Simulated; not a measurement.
```xyz
5
Lattice="3.538 0.000 0.000 -1.769 3.064 0.000 0.000 0.000 23.034" Properties=species:S:1:pos:R:3 subject="Y2COF MXene monolayer in a perpendicular field" method="plane-wave DFT, PBE-D3(BJ), built-in PAW (and 1 further level or step)" program="unnamed code" settings_of_one_run="cutoff 420 eV, 18×18×1 k-mesh, smearing width 0.02585 eV, collinear spin, 1 layers, stack Y2COF MXene monolayer, PAW set soft 2, starting moments 0.01 0.06 0.63 0 0.04 μB" cost="9 runs, 3.6 min in all on 4 threads of AMD EPYC 9R14 (Zen 4), shared host (the runs of this entry)" notes="The run is spin-polarised, with a total moment of 1.00 μB a cell (absolute 1.03). The program’s warnings: xc potential rough in thin density. There is no gap over 0.03 eV, with or without the field. For an open d or f shell that can be the fault of a semilocal functional without a Hubbard term. Spin-orbit coupling is left out. The MXene’s terminations sit over the metal atoms of its far layer; the site over carbon or nitrogen, which some compounds prefer, was not run." gap_without_field="none" work_function_upper_face="5.61 eV" step_between_the_vacuum_levels="1.08 eV" equivalent_conductor_thickness_atoms_held="5.53 Å"
F     0.000    2.043    9.000
Y     1.769    1.021   10.205
C     0.000    0.000   11.491
Y     0.000    2.043   13.314
O     1.769    1.021   14.034
```

[Logs are printed without paths, hosts, clocks, repeated set-up lines and the standing remarks that a program may print on its own settings, such as how far it seeks lower states.]

[Hosts, paths, dates, database ids (printed as entryN), source tags and the programs' standing remarks are cut or masked in the printed files.]

[Maps of the electrostatic potential energy from the program leave out the sawtooth potential of an applied field or a dipole correction, so their vacuum need not be flat; planar profiles and work functions include it.]
